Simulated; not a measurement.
## Polarity and tunnelling in TaN/SiC/NbB2

Aim: does the conductance of TaN/SiC/NbB2 change when the barrier's polarity is reversed? The lower electrode is TaN rock salt(111), the upper one NbB2 AlB2(0001); the barrier is SiC wurtzite(0001) (whole bilayers). In the first transport cell, after relaxation, the nearest pair of electrode and barrier is Ta–C at 2.15 Å, along the normal, at the lower face and Nb–C at 2.67 Å, along the normal, at the upper one. All share a net of side 3.125 Å, which strains the lower electrode by +0.0 %, the upper one by +0.5 % and the barrier by +1.1 %, against typed lattice constants near PBE's. The first steps treat the bulk electrodes alone.

Method: PBE DFT, plane waves, PAW files, in the first sound run; inputs show where later runs differ.

Report form: the programs' logs are mostly left out.

## (1) Set-up

Symmetry: Fm-3m, No. 225, cubic system. Conventional cell: a = 4.420 Å, b = 4.420 Å, c = 4.420 Å, α = 90.00°, β = 90.00°, γ = 90.00°. Nearest to Ta lie 6 N at 2.21 Å. N has 6 Ta at 2.21 Å nearest. Farther neighbours and most contacts between anions are not listed.

## (2) Layer spacing of the electrode, 6 atoms, electrode TaN rock salt(111)

The electrode is held to the junction's net and relaxed along the normal; its spacing is used for the ideal lead layers.

Input file input.yaml:

```yaml
crystal:
  lattice:
    - [3.125, 0.0, 0.0]
    - [-1.5625, 2.7063293868, 0.0]
    - [0.0, 0.0, 7.6563709557]
  atoms:
    - { symbol: Ta, position: [0.0, 0.0, 0.0] }
    - { symbol: "N", position: [0.3333333333, 0.6666666667, 0.1666666667] }
    - { symbol: Ta, position: [0.6666666667, 0.3333333333, 0.3333333333] }
    - { symbol: "N", position: [0.0, 0.0, 0.5] }
    - { symbol: Ta, position: [0.3333333333, 0.6666666667, 0.6666666667] }
    - { symbol: "N", position: [0.6666666667, 0.3333333333, 0.8333333333] }
kpoints:
  mp_grid: { grid: [12, 12, 4] }
scf:
  occupations: { method: fermi_dirac, width: 0.1 }
  max_iter: 150
hamiltonian:
  xc: pbe
relax:
  f_tol: 0.01
  max_steps: 40
  cell: { fix: [a, b, angles] }
```

On the command line:

```
$ dft run input.yaml --threads 4 --pin off --max-ram 10240MiB --backend cpu --events-out ev --progress --plain --runs-dir out
```

Elapsed: 7.6 s, on 4 threads of Arm Neoverse V2, shared host; peak memory 0.48 GiB.

Relaxation path:

| step | energy less that of the first step (eV) | largest force component (eV/Å) | pressure (GPa) | volume (Å³) |
| --- | --- | --- | --- | --- |
| 1 | 0.0000 | 0.0000 | -0.51 | 64.75 |
| 2 | -0.0011 | 0.0000 | 0.60 | 64.54 |
| 3 | -0.0010 | 0.0000 | 0.27 | 64.60 |
| 4* | -0.0006 | 0.0000 | 0.26 | 64.60 |

Relaxation steps marked * repeat the geometry before them on a plane-wave basis chosen anew for their cell, so energy and pressure can jump there.

The run keeps the 36 symmetry operations that it works with, so distortions that break them were not tested.

| cell as run | before | after | change |
| --- | --- | --- | --- |
| a (Å) | 3.125 | 3.125 | -0.0 % |
| b (Å) | 3.125 | 3.125 | -0.0 % |
| c (Å) | 7.656 | 7.638 | -0.2 % |
| volume (Å³/atom) | 10.79 | 10.77 | -0.2 % |

Final coordinates:

```xyz
6
Lattice="3.1250 0.0000 0.0000 -1.5625 2.7063 0.0000 0.0000 0.0000 7.6383" Properties=species:S:1:pos:R:3 pbc="T T T"
Ta    0.0000    0.0000    0.0000
N     0.0000    1.8042    1.2731
Ta    1.5625    0.9021    2.5461
N     0.0000    0.0000    3.8192
Ta    0.0000    1.8042    5.0922
N     1.5625    0.9021    6.3653
```

Numbers from this step:

```
free energy  : -30953.7976 eV
Fermi energy : 21.40 eV
pressure     : 0.2623 GPa
```

The cell shrank by 0.2 % in volume.

## (3) The strained electrode, 3 atoms, electrode NbB2 AlB2(0001)

System of this step: NbB2. The structure is hexagonal, space group P6/mmm (No. 191). The conventional cell has a = 3.125 Å, b = 3.125 Å, c = 3.309 Å, α = 90.00°, β = 90.00°, γ = 120.00°. Nb has 12 B at 2.45 Å nearest. Nearest to B lie 3 B at 1.80 Å and 6 Nb at 2.45 Å. Farther neighbours are not listed.

input.yaml, the sections that differ from step 2:

```yaml
crystal:
  lattice:
    - [3.125, 0.0, 0.0]
    - [-1.5625, 2.7063293868, 0.0]
    - [0.0, 0.0, 3.3087909968]
  atoms:
    - { symbol: Nb, position: [0.0, 0.0, 0.0] }
    - { symbol: B, position: [0.3333333333, 0.6666666667, 0.5] }
    - { symbol: B, position: [0.6666666667, 0.3333333333, 0.5] }
kpoints:
  mp_grid: { grid: [12, 12, 9] }
# scf, hamiltonian, relax: as in step 2
```

Wall time 2 s (4 threads); peak memory 0.35 GiB; 6.5 s of CPU time.

The steps of the relaxation:

| step | energy less that of the first step (eV) | largest force component (eV/Å) | pressure (GPa) | volume (Å³) |
| --- | --- | --- | --- | --- |
| 1 | 0.0000 | 0.0000 | -1.49 | 27.98 |
| 2 | -0.0001 | 0.0000 | -2.31 | 28.07 |
| 3 | -0.0001 | 0.0000 | -2.10 | 28.05 |
| 4* | -0.0002 | 0.0000 | -2.10 | 28.05 |

Relaxation steps marked * repeat the geometry before them on a plane-wave basis chosen anew for their cell, so energy and pressure can jump there.

Forces are held to the 24 operations that the run works with; a distortion that breaks them can't arise in this run.

| conventional cell, symmetrised | before | after | change |
| --- | --- | --- | --- |
| a (Å) | 3.125 | 3.125 | -0.0 % |
| b (Å) | 3.125 | 3.125 | -0.0 % |
| c (Å) | 3.309 | 3.316 | +0.2 % |
| volume (Å³/atom) | 9.33 | 9.35 | +0.2 % |

The relaxed structure:

```cif
data_structure
_symmetry_space_group_name_H-M 'P 1'
_symmetry_Int_Tables_number 1
_cell_length_a 3.1250
_cell_length_b 3.1250
_cell_length_c 3.3164
_cell_angle_alpha 90.000
_cell_angle_beta 90.000
_cell_angle_gamma 120.000
_cell_volume 28.05
loop_
_atom_site_label
_atom_site_type_symbol
_atom_site_fract_x
_atom_site_fract_y
_atom_site_fract_z
_atom_site_occupancy
Nb1 Nb 0.00000 0.00000 0.00000 1
B2 B 0.33333 0.66667 0.50000 1
B3 B 0.66667 0.33333 0.50000 1
```

Numbers from this step:

```yaml
free_energy: -4866.3212 eV
fermi_energy: 18.21 eV
pressure: -2.100 GPa
```

## (4) Relaxation, polarity C face on the lower electrode

System of this step: TaN/SiC/NbB2. The cell holds 18 atoms: 2 N, 2 Ta, 4 C, 4 Si, 2 Nb and 4 B. Its edges and angles: a = 3.125 Å, b = 3.125 Å, c = 37.606 Å, α = 90.0°, β = 90.0°, γ = 120.0°. Vacuum lies along c.

Tunnelling depends exponentially on distance, so the interfaces are relaxed first. A short slab in vacuum serves: only the barrier and the layers next to it are taken over, and later cells can add or drop layers in the barrier's middle. The dipole correction removes the field that unlike faces would set up across the vacuum.

Input file input.yaml:

```yaml
crystal:
  lattice:
    - [3.125, 0.0, 0.0]
    - [-1.5625, 2.7063293868, 0.0]
    - [0.0, 0.0, 37.6059516114]
  atoms:
    - { symbol: "N", position: [0.0, 0.0, 0.2127322846] }
    - { symbol: Ta, position: [0.33333333, 0.66666667, 0.246664728] }
    - { symbol: "N", position: [0.66666667, 0.33333333, 0.2805971715] }
    - { symbol: Ta, position: [0.0, 0.0, 0.3145296149] }
    - { symbol: C, position: [0.0, 0.0, 0.3812743692] }
    - { symbol: Si, position: [0.33333333, 0.66666667, 0.3977256353] }
    - { symbol: C, position: [0.33333333, 0.66666667, 0.4481494349] }
    - { symbol: Si, position: [0.0, 0.0, 0.4646007011] }
    - { symbol: C, position: [0.0, 0.0, 0.5150245006] }
    - { symbol: Si, position: [0.33333333, 0.66666667, 0.5314757668] }
    - { symbol: C, position: [0.33333333, 0.66666667, 0.5818995663] }
    - { symbol: Si, position: [0.0, 0.0, 0.5983508325] }
    - { symbol: Nb, position: [0.33333333, 0.66666667, 0.6552889652] }
    - { symbol: B, position: [0.66666667, 0.33333333, 0.6992818819] }
    - { symbol: B, position: [0.0, 0.0, 0.6992818819] }
    - { symbol: Nb, position: [0.33333333, 0.66666667, 0.7432747987] }
    - { symbol: B, position: [0.66666667, 0.33333333, 0.7872677154] }
    - { symbol: B, position: [0.0, 0.0, 0.7872677154] }
kpoints:
  mp_grid: { grid: [8, 8, 1] }
scf:
  occupations: { method: fermi_dirac, width: 0.1 }
  max_iter: 150
hamiltonian:
  xc: pbe
efield:
  axis: 3
  dipole_correction: true
relax:
  f_tol: 0.04
  max_steps: 90
output:
  forces: true
```

Elapsed: 28 s, on 4 threads; peak memory 0.93 GiB; 1.8 min of CPU time.

The steps of the relaxation:

| step | energy less that of the first step (eV) | largest force component (eV/Å) |
| --- | --- | --- |
| 1 | 0.0000 | 5.0125 |
| 2 | -1.2641 | 1.3245 |
| 3 | -1.5737 | 0.4815 |
| 4 | -1.6548 | 0.2438 |
| 5 | -1.6604 | 0.1217 |
| 6 | -1.6615 | 0.0238 |
| 7 | -1.6615 | 0.0224 |

Forces are held to the 6 operations that the run works with; a distortion that breaks them can't arise in this run.

The atoms that moved most (Å):

| atom | dx | dy | dz | length |
| --- | --- | --- | --- | --- |
| N1 | 0.000 | 0.000 | 0.593 | 0.593 |
| Ta4 | 0.000 | 0.000 | 0.340 | 0.340 |
| N3 | 0.000 | 0.000 | 0.286 | 0.286 |
| Ta2 | 0.000 | 0.000 | 0.228 | 0.228 |
| B18 | 0.000 | 0.000 | -0.221 | 0.221 |
| B17 | 0.000 | 0.000 | -0.220 | 0.220 |
| Nb16 | 0.000 | 0.000 | -0.207 | 0.207 |
| B14 | 0.000 | 0.000 | -0.189 | 0.189 |

This step gave:

```
free energy               : -33913.9087 eV
Fermi energy              : 6.175 eV
work function, upper face : 6.231 eV
work function, lower face : 5.671 eV
dipole moment             : -0.02615 e·Å
dipole field              : -0.01488 V/Å
```

The largest force component on a free atom ends at 0.022 eV/Å. The work functions of the outer faces are 5.67 and 6.23 eV.

[end of part 1 of 3]

[Logs are printed without paths, hosts, clocks, repeated set-up lines and the standing remarks that a program may print on its own settings, such as how far it seeks lower states.]

[Hosts, paths, dates, database ids (printed as entryN), source tags and the programs' standing remarks are cut or masked in the printed files.]
